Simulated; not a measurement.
Computed results, one entry a study.

```xyz
6
Lattice="3.218 0.000 0.000 -1.609 2.787 0.000 0.000 0.000 49.801" Properties=species:S:1:pos:R:3 subject="The 2H-WSSe bilayer (2H stacking) under a gate" method="plane-wave DFT, PBE-D3(BJ), built-in PAW (and 1 further level or step)" program="unnamed code" settings_of_one_run="cutoff 420 eV, 54×54×1 k-mesh, Fermi-Dirac occupations, smearing width 0.02585 eV, 2 layers, stack 2H-WSSe bilayer (2H stacking), gates one, above, added electrons 0, PAW set soft 2, distance from the layer to a gate 5 Å" cost="12 runs, 60 min in all on 4 threads of Arm Neoverse V1, shared host (the runs of this entry)" notes="The program’s warnings: xc potential rough in thin density. Spin-orbit coupling is left out, which matters for the bands of elements this heavy." gap_with_uncharged_gates="1.01 eV" gate_voltage_at_10x1e13_holes_per_cm2="-7.95 V" gate_voltage_at_10x1e13_electrons_per_cm2="+8.15 V" total_capacitance_near_8x1e13_holes_per_cm2="2.14 µF/cm²"
Se    0.000    1.858   20.150
W     0.000    0.000   21.869
S     0.000    1.858   23.410
Se    0.000    0.000   26.390
W     0.000    1.858   28.108
S     0.000    0.000   29.651
```

[Logs are printed without paths, hosts, clocks, repeated set-up lines and the standing remarks that a program may print on its own settings, such as how far it seeks lower states.]

[Hosts, paths, dates, database ids (printed as entryN), source tags and the programs' standing remarks are cut or masked in the printed files.]

[Maps of the electrostatic potential energy from the program leave out the sawtooth potential of an applied field or a dipole correction, so their vacuum need not be flat; planar profiles and work functions include it.]
